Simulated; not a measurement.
# TeWS monolayer, Janus: modes against biaxial strain in the plane of the sheet, part 2 of 2

Wanted: the shifts of the zone-centre modes of TeWS monolayer, Janus with strain.

DFT PBEsol, scalar-relativistic, plane waves, PAW; PAW set soft_1.

So far, highest optical mode at the zone centre (no LO-TO term) (cm⁻¹): step 5 (modes at rest) 396.

### 7. Zone-centre modes of the member: biaxial strain of +5 % in the plane of the sheet

The zone-centre modes follow for biaxial strain of +5 % in the plane of the sheet.

The input, input.yaml:

```yaml
crystal:
  lattice:
    - [3.4822537329, 0.0, 0.0]
    - [-1.7411268664, 3.0157201951, 0.0]
    - [0.0, 0.0, 30.4]
  atoms:
    - { symbol: W, position: [0.3333333333, 0.6666666667, 0.3324583981] }
    - { symbol: S, position: [0.6666666667, 0.3333333333, 0.3791109571] }
    - { symbol: Te, position: [0.6666666667, 0.3333333333, 0.2719832762] }
  periodic: [true, true, false]
kpoints:
  mp_grid: { grid: [9, 9, 1] }
hamiltonian:
  xc: pbesol
  pseudopotentials: { kind: paw, paw: { folder: soft_1 }, xc_functional: pbe }
scf:
  occupations: { method: fixed }
output:
  eigenvalues: true
phonons:
  method: dfpt
```

The run is started by

```console
dft run input.yaml --threads 4 --pin off --max-ram 16384MiB --backend cpu --events-out ev --progress --plain --runs-dir out
```

Numbers of over 12 decimals in the logs are rounded to 6 here.

Log:

```text
[...]
Crystal: 3 atoms, lattice volume = 319.246 Å³
Basis set: ecut = 420 eV, 6215 PW (Γ), exchange–correlation on 48×48×432 points (8 copies of the dense FFT grid, shifted against one another)
Bands: 22, of which v1, the nominal top of the filled ones, is band 18 counted from 1 (17 counted from 0)
Symmetry: 6 space group operations
k-points: 25 of 81 (irreducible under 2 space group operations, time reversal used)
[...]
SCF iter   1: F=—  HF=-18045.552426 eV  |F-HF|=—  |Δ(HF+E_count)|=         —  Δρ=1.65e-2  dr2=2.49e0  ethr=3.10e-3  ⟨swp⟩=7.9  Hψ=3368  notcnv=0  defer=45
[...]
SCF iter  13: F=-18045.108588 eV  HF=-18045.108588 eV  |F-HF|=1.46e-11  |Δ(HF+E_count)|=  4.37e-11  Δρ=6.14e-8  dr2=1.46e-11  ethr=1.00e-12  ⟨swp⟩=20.0  Hψ=6395  notcnv=0
SCF 1 converged in 13 iterations: F = -18045.108588 eV  dr2 = 1.46e-11
[...]
SCF converged after 13 iterations
Free energy (F): -18045.108588 eV
[...]
Internal energy: -18045.108588 eV  (E = F + TS)
E sigma→0 (E₀):  -18045.108588 eV
Fermi energy:    -4.819990 eV
[...]
--- Band table (eV; the first three rows and the last of 25) ---
  k-point 0: bands = [... 14 lower, -7.3880, -6.4810, -6.4810, -4.8200, -2.7235, -2.7235, -1.9525, -1.9525]
  k-point 1: bands = [... 14 lower, -7.4542, -6.6578, -6.6394, -5.0114, -2.9188, -2.6186, -2.6122, -2.0794]
  k-point 2: bands = [... 14 lower, -8.1928, -6.8641, -6.8069, -5.6118, -3.5000, -2.9601, -2.5531, -1.7474]
  k-point 24: bands = [... 14 lower, -8.4783, -8.0351, -6.8106, -5.8779, -3.6765, -3.4158, -2.3842, -1.3390]
[...]
ASR residual: 5.930e-5 → 0.000e0 eV/Å²; symmetrization residual: 1.577e-5 eV/Å²
  ASR residual per site (eV/Å²): 2.09e-5 2.66e-5 5.93e-5
  Γ frequencies (cm⁻¹): 0.00 0.00 0.00 150.58 150.58 215.74 295.51 295.51 371.33
[...]
```

It took 36 s on 4 threads of Arm Neoverse V2, shared host; peak memory 1.1 GiB.

Numbers from this step:

```
sum-rule residual before enforcement                    : 5.93e-5 eV/Å²
highest optical mode at the zone centre (no LO-TO term) : 371.3 cm⁻¹
lowest optical zone-centre mode                         : 150.6 cm⁻¹
```

Without the LO-TO term. Patterns of degenerate modes are one choice out of their space. Modes at Γ, with each element's share of the kinetic energy:

```tsv
mode	frequency (cm⁻¹)	symmetry	W %	S %	Te %
1	0.0	acoustic	54	9	37
2	0.0	acoustic	54	9	37
3	0.0	acoustic	54	9	37
4	150.6	E	27	11	62
5	150.6	E	27	11	62
6	215.7	A1	32	5	63
7	295.5	E	20	79	1
8	295.5	E	20	79	1
9	371.3	A1	14	86	0
```

The lowest optical mode is real, 151 cm⁻¹, and the highest lies at 371.3 cm⁻¹.

For the highest optical mode at the zone centre (no LO-TO term), step 5 gave 396 cm⁻¹; this run, with strain 5 %, gives 371 cm⁻¹ (-6 %).

### 8. A member of the series: biaxial strain of -3 % in the plane of the sheet

The cell takes a biaxial strain of -3 % in the plane of the sheet. The cell is held, and the atoms relax in it.

input.yaml, the sections that differ from step 7:

```yaml
crystal:
  lattice:
    - [3.2169391628, 0.0, 0.0]
    - [-1.6084695814, 2.7859510374, 0.0]
    - [0.0, 0.0, 30.4]
  atoms:
    - { symbol: W, position: [0.3333333333, 0.6666666667, 0.3325842918] }
    - { symbol: S, position: [0.6666666667, 0.3333333333, 0.3820200492] }
    - { symbol: Te, position: [0.6666666667, 0.3333333333, 0.2689482905] }
  periodic: [true, true, false]
scf:
  occupations: { method: gaussian, width: 0.02 }
output:
  forces: true
  stress: true
  eigenvalues: true
relax:
  adjacent_minimum: "off"
  f_tol: 0.001
  max_steps: 60
# kpoints, hamiltonian: as in step 7
# phonons: removed
```

Log:

```text
[...]
Crystal: 3 atoms, lattice volume = 272.452 Å³
Basis set: ecut = 420 eV, 5381 PW (Γ), exchange–correlation on 48×48×432 points (8 copies of the dense FFT grid, shifted against one another)
Bands: 22, of which v1, the nominal top of the filled ones, is band 18 counted from 1 (17 counted from 0)
Symmetry: 6 space group operations
[...]
--- Relaxed structure (6 steps of the walk, 5 accepted, 0 SCFs on fresh bases) ---
  F+E_penalty+E_count = -18045.21987870 eV   max|allowed force component| = 6.793e-5 eV/Å
  cell:  # Å, volume = 272.4519 Å³
    - [3.216939, 0.0, 0.0]
    - [-1.608470, 2.785951, 0.0]
    - [0.0, 0.0, 30.4]
  atoms:
    - { symbol: W, position: [0.333333, 0.666667, 0.332606] }
    - { symbol: S, position: [0.666667, 0.333333, 0.382471] }
    - { symbol: Te, position: [0.666667, 0.333333, 0.268476] }
[key lines of the parts left out:]
SCF converged after 3 iterations
Free energy (F): -18045.219879 eV
Fermi energy:    -4.485817 eV
P = ½ c Tr σ = 5.0623 N/m
```

Run time: 12 s. Hardware: 4 threads; peak memory 0.58 GiB; 44 s of CPU time.

Step by step:

```tsv
step	energy less that of the first step (eV)	largest force component (eV/Å)
1	0.0000	0.2478
2	0.0089	0.5585
3	-0.0033	0.0365
4	-0.0034	0.0063
5	-0.0034	0.0001
6	-0.0034	0.0001
```

Relaxation step 2 was tried and not accepted.

Forces are held to the 6 operations that the run works with; a distortion that breaks them can't arise in this run.

The atoms that moved most (Å):

```tsv
atom	dx	dy	dz	length
Te3	0.000	0.000	-0.014	0.014
S2	0.000	0.000	0.014	0.014
```

The relaxed structure:

```xyz
3
Lattice="3.2169 0.0000 0.0000 -1.6085 2.7860 0.0000 0.0000 0.0000 30.4000" Properties=species:S:1:pos:R:3
W     0.0000    1.8573   10.1112
S     1.6085    0.9287   11.6271
Te    1.6085    0.9287    8.1617
```

Numbers from this step:

* gap on the k-mesh: 1.618 eV
* area per atom: 2.987 Å²

The largest force component left is 0.069 meV/Å.

### 9. Modes of this member: biaxial strain of -3 % in the plane of the sheet

The zone-centre modes follow for biaxial strain of -3 % in the plane of the sheet.

input.yaml, the sections that differ from step 8:

```yaml
crystal:
  lattice:
    - [3.2169391628, 0.0, 0.0]
    - [-1.6084695814, 2.7859510374, 0.0]
    - [0.0, 0.0, 30.4]
  atoms:
    - { symbol: W, position: [0.3333333333, 0.6666666667, 0.3326055287] }
    - { symbol: S, position: [0.6666666667, 0.3333333333, 0.3824710006] }
    - { symbol: Te, position: [0.6666666667, 0.3333333333, 0.2684761022] }
  periodic: [true, true, false]
scf:
  occupations: { method: fixed }
output:
  eigenvalues: true
phonons:
  method: dfpt
# kpoints, hamiltonian: as in step 8
# relax: removed
```

Log:

```text
[...]
Crystal: 3 atoms, lattice volume = 272.452 Å³
Basis set: ecut = 420 eV, 5381 PW (Γ), exchange–correlation on 48×48×432 points (8 copies of the dense FFT grid, shifted against one another)
Bands: 22, of which v1, the nominal top of the filled ones, is band 18 counted from 1 (17 counted from 0)
Symmetry: 6 space group operations
k-points: 25 of 81 (irreducible under 2 space group operations, time reversal used)
[...]
k-point 2: bands = [... 14 lower, -7.5878, -6.9729, -5.8338, -5.7245, -3.3507, -2.2083, -1.9472, -0.7818]
  k-point 24: bands = [... 14 lower, -8.6419, -7.8901, -6.9047, -5.5909, -3.6421, -2.1634, -1.9409, -0.6227]
  ° read free of the cell's end (the report's vacuum.weakly_bound_levels)
[...]
ASR residual: 8.829e-5 → 0.000e0 eV/Å²; symmetrization residual: 1.522e-5 eV/Å²
  ASR residual per site (eV/Å²): 7.31e-5 8.83e-5 7.20e-5
  Γ frequencies (cm⁻¹): 0.00 0.00 0.00 152.19 152.19 218.34 328.04 328.04 409.89
[...]
[key lines of the parts left out:]
SCF converged after 15 iterations
Free energy (F): -18045.219879 eV
Fermi energy:    -5.294516 eV
```

Run time: 30 s. Hardware: 4 threads; peak memory 1 GiB; 1.9 min of CPU time.

Numbers from this step:

* sum-rule residual before enforcement: 8.83e-5 eV/Å²
* highest optical mode at the zone centre (no LO-TO term): 409.9 cm⁻¹
* lowest optical zone-centre mode: 152.2 cm⁻¹

Without the LO-TO term. Patterns of degenerate modes are one choice out of their space. The modes at Γ (shares of kinetic energy by element, %):

```tsv
mode	frequency (cm⁻¹)	symmetry	W %	S %	Te %
1	0.0	acoustic	54	9	37
2	0.0	acoustic	54	9	37
3	0.0	acoustic	54	9	37
4	152.2	E	27	11	62
5	152.2	E	27	11	62
6	218.3	A1	30	7	63
7	328.0	E	19	80	1
8	328.0	E	19	80	1
9	409.9	A1	16	84	0
```

The lowest optical mode is real, 152 cm⁻¹, and the highest lies at 409.9 cm⁻¹.

Between step 5 and this run (strain -3 %) the value for the highest optical mode at the zone centre (no LO-TO term) moves from 396 cm⁻¹ to 410 cm⁻¹ (+3 %).

### 10. All members side by side

The members are set side by side, also those not shown above.

Energies are extrapolated to zero smearing, and E0 is that at rest; the cell is clamped and the atoms are relaxed. State of the crystal along the series:

```tsv
strain (%)	E - E0 (meV/atom)	gap on mesh (eV)
-3	28.11	1.617
-2	12.18	1.566
-1	2.969	1.49
0	0	1.39
1	2.833	1.169
2	11.1	0.9617
3	24.45	0.7679
4	42.58	0.5882
5	65.21	0.4228
```

Optical modes are counted from below at rest and tracked from member to member by their patterns, and modes that stay within 0.3 cm⁻¹ of each other stand once; labels, where given, are those at rest; the cell is clamped and the atoms are relaxed. Optical modes along the series:

```tsv
strain (%)	optical mode 1 E (cm⁻¹)	optical mode 2 A1 (cm⁻¹)	optical mode 3 E (cm⁻¹)	optical mode 4 A1 (cm⁻¹)
-3	152.2	218.3	328	409.9
-2	152.8	218.3	325.6	405.4
-1	153.1	218.2	322.6	400.8
0	153.2	218	319.2	396.1
1	153.1	217.7	315.3	391.3
2	152.8	217.4	310.9	386.4
3	152.3	216.9	306.2	381.5
4	151.5	216.4	301.1	376.4
5	150.6	215.7	295.5	371.3
```

Value and slope at zero strain of a cubic (a lower polynomial where under five rows exist) through the rows within 2 % of rest. Slopes at rest:

```tsv
mode	frequency (cm⁻¹)	shift per percent of strain (cm⁻¹)
optical mode 1 E	153.2	0.02
optical mode 2 A1	218	-0.23
optical mode 3 E	319.2	-3.66
optical mode 4 A1	396.1	-4.75
```

### 11. Summary of results

```json
{
 "members": "9",
 "highest optical mode at the zone centre (no LO-TO term), at rest": "396.1 cm⁻¹",
 "optical mode 1 E, shift per percent": "0.02 cm⁻¹",
 "optical mode 2 A1, shift per percent": "-0.23 cm⁻¹",
 "optical mode 3 E, shift per percent": "-3.66 cm⁻¹",
 "optical mode 4 A1, shift per percent": "-4.75 cm⁻¹"
}
```

In words: Within 2 % of rest optical mode 1 E bends away from a straight line, so a single slope holds only near rest. The fastest shift in the table of slopes is -4.8 cm⁻¹ for each percent (optical mode 4 A1). These are harmonic frequencies at zero temperature: anharmonic shifts, linewidths and thermal expansion are left out. Spin-orbit coupling is left out, which can matter for the heavy elements here. The starting cell was built on a prototype and not taken from a measurement. The PAW files were made for PBE; the program adapts parts of them to the functional of the run, but their partial waves stay those of PBE, an approximation that was not tested in this session. Only the zone centre was solved, so an instability at another wavevector cannot show here. In a sheet the LO-TO splitting vanishes at the zone centre, so no such term is missing here.

[Logs are printed without paths, hosts, clocks, repeated set-up lines and the standing remarks that a program may print on its own settings, such as how far it seeks lower states.]

[Hosts, paths, dates, database ids (printed as entryN), source tags and the programs' standing remarks are cut or masked in the printed files.]
